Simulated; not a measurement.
## A low-energy model for LiCuPO4 (I-4): bands, U and J

Wanted: the parameters of a Hubbard-Kanamori model for LiCuPO4 (I-4).

Main program and level: unnamed code; non-magnetic LDA, then constrained RPA, plane waves, PAW.

## Step 1: The structure

It takes space group I-4 (No. 82, tetragonal). The conventional cell has a = 4.975 Å, b = 4.975 Å, c = 6.829 Å, α = 90.00°, β = 90.00°, γ = 90.00°. Li has 4 O at 2.01 Å nearest. Nearest to Cu lie 4 O at 1.99 Å. P has 4 O at 1.56 Å nearest. O has 1 P at 1.56 Å and 1 Cu at 1.99 Å and 1 Li at 2.01 Å nearest. Farther neighbours and most contacts between anions are not listed.

The cell and positions are those that the Materials Project relaxed with its own functionals (PBE, PBE+U or r2SCAN), kept fixed. At the settings of the band run the largest force is still 0.42 eV/Å. The program's search for lower electronic states was switched off, so nothing shows that the state found is the lowest. The default PAW set here is soft_2. Its files were made with PBE.

## Step 2: LDA bands and orbital weights

This step: DFT, LDA, plane waves, PAW.

The input, input.yaml:

```yaml
crystal:
  lattice:
    - [-2.487532, 2.487532, 3.414316]
    - [2.487532, -2.487532, 3.414316]
    - [2.487532, 2.487532, -3.414316]
  atoms:
    - { symbol: Li, position: [0.5, 0.5, 0.0] }
    - { symbol: Cu, position: [0.0, 0.0, 0.0] }
    - { symbol: P, position: [0.75, 0.25, 0.5] }
    - { symbol: O, position: [0.058979, 0.563261, 0.865208] }
    - { symbol: O, position: [0.436739, 0.301947, 0.495718] }
    - { symbol: O, position: [0.806229, 0.941021, 0.504282] }
    - { symbol: O, position: [0.698053, 0.193771, 0.134792] }
kpoints:
  mp_grid: { grid: [6, 6, 6] }
  band_path:
    path:
      - [[0.0, 0.0, 0.0], [0.0, 0.0, 0.5], [0.25, 0.25, 0.25], [0.0, 0.5, 0.0], [0.0, 0.0, 0.0], [0.5, 0.5, -0.5], [0.3826997, 0.6173003, -0.3826997]]
      - [[-0.3826997, 0.3826997, 0.3826997], [0.0, 0.0, 0.0]]
      - [[0.0, 0.0, 0.5], [-0.2653994, 0.2653994, 0.5]]
      - [[0.5, 0.5, -0.2653994], [0.5, 0.5, -0.5]]
    npoints: 10
hamiltonian:
  xc: lda
scf:
  occupations: { method: gaussian, width: 0.08 }
  n_extra_bands: 19
  max_iter: 150
  lower_state_search: "off"
output:
  eigenvalues: true
  forces: true
  stress: true
  fatbands: true
  write_density: true
  write_potential: true
  elf: true
  volumetric_format: npy
```

The run is started by

```bash
dft run input.yaml --threads 4 --pin off --max-ram 9216MiB --backend cpu --events-out ev --progress --plain --runs-dir out
```

Numbers of over 12 decimals in the logs are rounded to 6 here.

Log:

```text
scf.n_extra_bands = 19 over 26 filled bands (N_el = 51.0): the run solves 45 bands
Engine: dft, aarch64-unknown-linux-gnu
Pseudopotentials: kind: paw
Pseudopotential: Li, paw, valence charge 3, recommended cutoff 420 eV (normal), Li.paw
Pseudopotential: Cu, paw, valence charge 19, recommended cutoff 420 eV (normal), Cu.paw
Pseudopotential: P, paw, valence charge 5, recommended cutoff 420 eV (normal), P.paw
Pseudopotential: O, paw, valence charge 6, recommended cutoff 420 eV (normal), O.paw
Functional definition: SPW92
  exchange = slater_x
  correlation = pw_c
Crystal: 7 atoms, lattice volume = 84.509 Å³
Basis set: ecut = 420 eV, 1655 PW (Γ)
Bands: 45, of which v1, the nominal top of the filled ones, is band 26 counted from 1 (25 counted from 0)
Symmetry: 4 space group operations
Space group: I-4 (ITA 82), of the structure as read, at distance tolerance 4.4e-5 Å
k-points: 36 of 216 (time reversal used)
Non-local potential: Li, projectors of the file, l = 0: 3, l = 1: 2, l = 2: 1
Non-local potential: Cu, projectors of the file, l = 0: 3, l = 1: 2, l = 2: 3, l = 3: 1
Non-local potential: P, projectors of the file, l = 0: 2, l = 1: 2, l = 2: 2
Non-local potential: O, projectors of the file, l = 0: 2, l = 1: 2, l = 2: 1
PAW form: soft (Blöchl's): semilocal exchange-correlation on the pseudo side does not see the compensation charge
PAW frozen core: Cu, regenerated for the run's functional, and the local potential with it (the file was generated under x = pbe(κ = 0.804, μ = 0.219515), c = pbe(β = 0.066725))
PAW frozen core: P, regenerated for the run's functional, and the local potential with it (the file was generated under x = pbe(κ = 0.804, μ = 0.219515), c = pbe(β = 0.066725))
PAW frozen core: O, regenerated for the run's functional, and the local potential with it (the file was generated under x = pbe(κ = 0.804, μ = 0.219515), c = pbe(β = 0.066725))
PAW one-centre angular grid: Li, 110 points (default); XC on 64 Gauss nodes
PAW one-centre angular grid: Cu, 590 points (default); XC on 64 Gauss nodes
PAW one-centre angular grid: P, 110 points (default); XC on 64 Gauss nodes
PAW one-centre angular grid: O, 110 points (default); XC on 64 Gauss nodes
Initial density: superposition of atomic densities (neutral atoms: chi_scale 0, normalization atom), corrected by the library's trained network
Initial wavefunctions: pseudopotential atomic-orbital guess
Functional: x = slater, c = lda
SCF iter   1: F=—  HF=-9706.790190 eV  |F-HF|=—  |Δ(HF+E_count)|=         —  Δρ=1.61e-2  dr2=1.73e-1  ethr=1.77e-3  ⟨swp⟩=7.5  Hψ=9192  notcnv=0  defer=273
preconditioner: auto → LDOS  [metal: Δε(μ)=0.007 eV  Ē_g=18.402 eV  σ=0.080 eV  W_gap=0.05  n_scr=14 (ndim 8)  ℏωp=25.9 eV  f_vac=0.159  D(μ)=8.41/eV (n_scr^D=112)  β→1.0]
SCF iter   2: F=—  HF=-9706.762588 eV  |F-HF|=—  |Δ(HF+E_count)|=   2.76e-2  Δρ=1.59e-2  dr2=1.03e-1  ethr=3.39e-4  ⟨swp⟩=2.2  Hψ=3070  notcnv=0  defer=444
SCF iter   3: F=—  HF=-9706.732897 eV  |F-HF|=—  |Δ(HF+E_count)|=   2.97e-2  Δρ=3.61e-3  dr2=7.24e-3  ethr=2.02e-4  ⟨swp⟩=2.0  Hψ=2319  notcnv=0  defer=444
SCF iter   4: F=—  HF=-9706.732525 eV  |F-HF|=—  |Δ(HF+E_count)|=   3.72e-4  Δρ=4.33e-3  dr2=1.12e-2  ethr=1.42e-5  ⟨swp⟩=2.6  Hψ=2394  notcnv=0  defer=444
SCF iter   5: F=—  HF=-9706.732126 eV  |F-HF|=—  |Δ(HF+E_count)|=   3.99e-4  Δρ=3.68e-3  dr2=8.33e-3  ethr=1.42e-5  ⟨swp⟩=1.2  Hψ=1616  notcnv=0  defer=444
SCF iter   6: F=—  HF=-9706.731589 eV  |F-HF|=—  |Δ(HF+E_count)|=   5.37e-4  Δρ=2.81e-3  dr2=5.33e-3  ethr=1.42e-5  ⟨swp⟩=1.6  Hψ=1248  notcnv=0  defer=444
SCF iter   7: F=—  HF=-9706.730800 eV  |F-HF|=—  |Δ(HF+E_count)|=   7.89e-4  Δρ=6.97e-4  dr2=3.04e-4  ethr=1.04e-5  ⟨swp⟩=1.9  Hψ=1464  notcnv=0  defer=444
SCF iter   8: F=—  HF=-9706.730772 eV  |F-HF|=—  |Δ(HF+E_count)|=   2.84e-5  Δρ=3.09e-4  dr2=5.31e-5  ethr=5.95e-7  ⟨swp⟩=1.8  Hψ=1409  notcnv=0  defer=444
SCF iter   9: F=—  HF=-9706.730771 eV  |F-HF|=—  |Δ(HF+E_count)|=   7.83e-7  Δρ=3.05e-5  dr2=3.88e-7  ethr=1.04e-7  ⟨swp⟩=2.0  Hψ=1409  notcnv=0  defer=444
SCF iter  10: F=—  HF=-9706.730771 eV  |F-HF|=—  |Δ(HF+E_count)|=   1.56e-7  Δρ=1.69e-5  dr2=1.54e-7  ethr=1.96e-10  ⟨swp⟩=18.3  Hψ=13928  notcnv=0
SCF iter  11: F=-9706.730771 eV  HF=-9706.730771 eV  |F-HF|=1.89e-8  |Δ(HF+E_count)|=   1.53e-8  Δρ=5.59e-6  dr2=1.86e-8  ethr=1.96e-10  ⟨swp⟩=8.2  Hψ=7086  notcnv=0
SCF 1 converged in 11 iterations: F = -9706.730771 eV  dr2 = 1.86e-8
  greatest PAW one-centre occupation: 1.000 electrons in one spin orbital (limit 2), on the Li atom at site 0 (counted from 0), in its partial waves of l = 0
NSCF: frozen V_eff on 94 k-points
SCF converged after 11 iterations
Free energy (F): -9706.730771 eV
Harris-Foulkes:  -9706.730771 eV  (|F-HF|=1.89e-8)
Internal energy: -9706.703127 eV  (E = F + TS)
E sigma→0 (E₀):  -9706.716949 eV
Entropy (-TS):   -0.027644 eV (-3.949 meV/atom)
Fermi energy:    4.218806 eV
--- Per-component energies (eV) ---
  E_band       = -760.914011
  E_kinetic    = 1097.472735
  E_local      = -7991.199344  (includes V_loc(G=0)·N_el)
  E_nonlocal   = 596.654200
  E_hartree    = 3359.586409
  E_xc         = -449.802113
  E_vxc        = -561.821656  (∫ρ·V_xc dr)
  E_paw        = -2742.084136  (= ΣΔE_a)
  E_vpaw       = -621.191596  (= ΣTr[D̂ρ^β])
  E_aug_tail   = 0.010388  (compensation charges beyond the density's cutoff)
  E_ewald      = -3578.295963
  E_core_change = 0.954698  (= ΣΔE_core)
  E_smearing   = -0.027644  (= −TS)
  E_closure    = 0.000000  (closes the sum)
  Σ components = -9706.730771   (vs F -9706.730771, Δ=0.00e0)
--- Forces (eV/Å), atoms counted from 1 ---
  atom   1  Li     0.00000000     0.00000000     0.00000000
  atom   2  Cu     0.00000000    -0.00000000     0.00000000
  atom   3  P      0.00000000     0.00000000     0.00000000
  atom   4  O     -0.04791509    -0.40478535    -0.08834024
  atom   5  O     -0.40478535     0.04791509     0.08834024
  atom   6  O      0.40478535    -0.04791509     0.08834024
  atom   7  O      0.04791509     0.40478535    -0.08834024
  max |Σ_I F_I| component: 1.25e-16 eV/Å
--- Stress (GPa, compression-positive) ---
       -8.596221      -0.000001       0.000000
        0.000001      -8.596221       0.000000
        0.000000       0.000000      -6.881064
  P = ⅓ Tr σ = -8.0245 GPa (-80.245 kbar)
--- Band table (eV; the first three rows and the last of 36) ---
  k-point 0: bands = [... 22 lower, 3.4144, 3.8120, 3.8120, 3.8852, 7.8599, 11.6574, 13.4459, 13.5960, ... 15 higher]
  k-point 1: bands = [... 22 lower, 3.4030, 3.7089, 3.7851, 3.9817, 8.4286, 11.9910, 13.0267, 13.2105, ... 15 higher]
  k-point 2: bands = [... 22 lower, 3.4606, 3.6248, 3.8213, 4.1547, 9.7049, 12.1497, 12.5090, 12.7108, ... 15 higher]
  k-point 35: bands = [... 22 lower, 3.2176, 3.8813, 3.8813, 4.3264, 10.5480, 11.3210, 11.3462, 11.3462, ... 15 higher]
```

Run time: 15 s. Hardware: 4 threads of Arm Neoverse V2, shared host; peak memory 0.55 GiB; 56 s of CPU time.

Reading the cycles: dr2 is the Hartree energy of the density residual (eV), the measure of convergence; HF is the Harris–Foulkes estimate of the energy, which meets the free energy F at convergence.

This step gave:

```
pressure : -8.025 GPa
```

The electronic bands at the labelled points (eV, zero at the Fermi level):

| point | band 23 | band 24 | band 25 | band 26 | band 27 | band 28 |
| --- | --- | --- | --- | --- | --- | --- |
| Γ | -0.80 | -0.41 | -0.41 | -0.33 | 3.64 | 7.44 |
| halfway | -0.79 | -0.57 | -0.44 | -0.15 | 4.80 | 8.08 |
| X | -0.74 | -0.60 | -0.26 | -0.01 | 6.63 | 7.15 |
| halfway | -0.69 | -0.63 | -0.30 | -0.02 | 6.56 | 7.23 |
| P | -0.66 | -0.64 | -0.34 | -0.02 | 6.50 | 7.42 |
| halfway | -0.78 | -0.59 | -0.43 | 0.05 | 6.02 | 7.32 |
| N | -0.77 | -0.60 | -0.55 | 0.10 | 5.76 | 7.26 |
| halfway | -0.84 | -0.51 | -0.46 | -0.15 | 4.53 | 7.74 |
| Γ | -0.80 | -0.41 | -0.41 | -0.33 | 3.64 | 7.44 |
| halfway | -0.91 | -0.40 | -0.40 | -0.15 | 4.84 | 7.43 |
| M | -1.00 | -0.34 | -0.34 | 0.11 | 6.33 | 7.10 |
| halfway | -0.99 | -0.37 | -0.33 | 0.10 | 6.34 | 6.95 |
| S | -0.95 | -0.46 | -0.31 | 0.09 | 6.34 | 6.87 |
| jump to S0 | -0.95 | -0.46 | -0.31 | 0.09 | 6.34 | 6.87 |
| halfway | -0.80 | -0.59 | -0.44 | -0.13 | 4.93 | 7.99 |
| Γ | -0.80 | -0.41 | -0.41 | -0.33 | 3.64 | 7.44 |
| jump to X | -0.74 | -0.60 | -0.26 | -0.01 | 6.63 | 7.15 |
| halfway | -0.79 | -0.63 | -0.24 | 0.01 | 6.69 | 7.02 |
| R | -0.89 | -0.57 | -0.26 | 0.07 | 6.59 | 6.81 |
| jump to G | -0.89 | -0.57 | -0.26 | 0.07 | 6.59 | 6.81 |
| halfway | -0.97 | -0.41 | -0.31 | 0.10 | 6.37 | 6.91 |
| M | -1.00 | -0.34 | -0.34 | 0.11 | 6.33 | 7.10 |

Of the projections kept (Cu 3d, P 3p, O 2p), the largest for each band there; the rest of the weight can lie on other orbitals:

| point | band 23 | band 24 | band 25 | band 26 | band 27 | band 28 |
| --- | --- | --- | --- | --- | --- | --- |
| Γ | Cu 3d 0.81 | Cu 3d 0.68 | Cu 3d 0.68 | Cu 3d 0.62 | O 2p 0.03 | P 3p 0.28 |
| X | Cu 3d 0.82 | Cu 3d 0.55 | Cu 3d 0.64 | O 2p 0.49 | O 2p 0.13 | O 2p 0.06 |
| P | Cu 3d 0.58 | Cu 3d 0.81 | Cu 3d 0.64 | Cu 3d 0.49 | O 2p 0.12 | O 2p 0.16 |
| N | Cu 3d 0.64 | Cu 3d 0.73 | Cu 3d 0.73 | Cu 3d 0.50 | O 2p 0.10 | O 2p 0.12 |
| Γ | Cu 3d 0.81 | Cu 3d 0.68 | Cu 3d 0.68 | Cu 3d 0.62 | O 2p 0.03 | P 3p 0.28 |
| M | Cu 3d 0.89 | Cu 3d 0.54 | Cu 3d 0.54 | Cu 3d 0.53 | O 2p 0.02 | O 2p 0.20 |

ELF in the ac plane of the conventional cell at fractional y = 0.000, with atoms of Li and Cu and P within 0.2 Å of it. It is the smooth field of the valence electrons, not physical close to the nuclei.

Ten even steps from '_' (0.00) to '@' (0.97), each cell a mean:
```
**--..::----....::----..::++
::::..--++++--::==++==::..::
......==++**==--++**++::....
____..::==++::..--++--..____
______..--::____..--::______
____..::====....--==--..____
____::==++**==--++**++--..__
::__::++**++--::==****==....
@@--__--++--....::====::..##
@@++__..::..____..::..__::@@
**::______________________++
____________________________
____________________________
____________________________
____________________________
....______________________..
::....__________________....
==::..________________..::--
%%==........____........::**
```
Columns run along a (5.0 Å), rows up along c (6.8 Å), edges of the conventional cell, whose origin can differ from the input's. Atoms in or near the plane, at fractional coordinates: Li at (0.00, 0.50), Cu at (0.00, 0.00), P at (0.50, 0.75).

Valence density in the ac plane of the conventional cell at fractional y = 0.000, with atoms of Li and Cu and P within 0.2 Å of it. It is the smooth field of the valence electrons, not physical close to the nuclei.

Ten steps, logarithmic in the rise over the least value, from '0' (0 e/Å³) to '9' (49 e/Å³), each cell a mean:
```
96210000000148
43111111111124
10011111111001
00001111111000
00001100111000
00001111111000
00001111111000
10001111111000
42000000000004
53000000000015
31000000000002
00000000000000
00000000000000
00000000000000
00000000000000
00000000000000
21000000000012
74100000000036
97200000000149
```
Columns run along a (5.0 Å), rows up along c (6.8 Å), edges of the conventional cell, whose origin can differ from the input's. Atoms in or near the plane, at fractional coordinates: Li at (0.00, 0.50), Cu at (0.00, 0.00), P at (0.50, 0.75).

(Continued in part 2 of 2.)

[Paths, hosts, dates, memory and timing lines, banners, echoed tables and standing remarks are left out of the program output.]

[Logs are printed without paths, hosts, clocks, repeated set-up lines and the standing remarks that a program may print on its own settings, such as how far it seeks lower states.]

[Runs of the session that timed out or met a known fault of the program may be left out.]

[Hosts, paths, dates, database ids (printed as entryN), source tags and the programs' standing remarks are cut or masked in the printed files.]
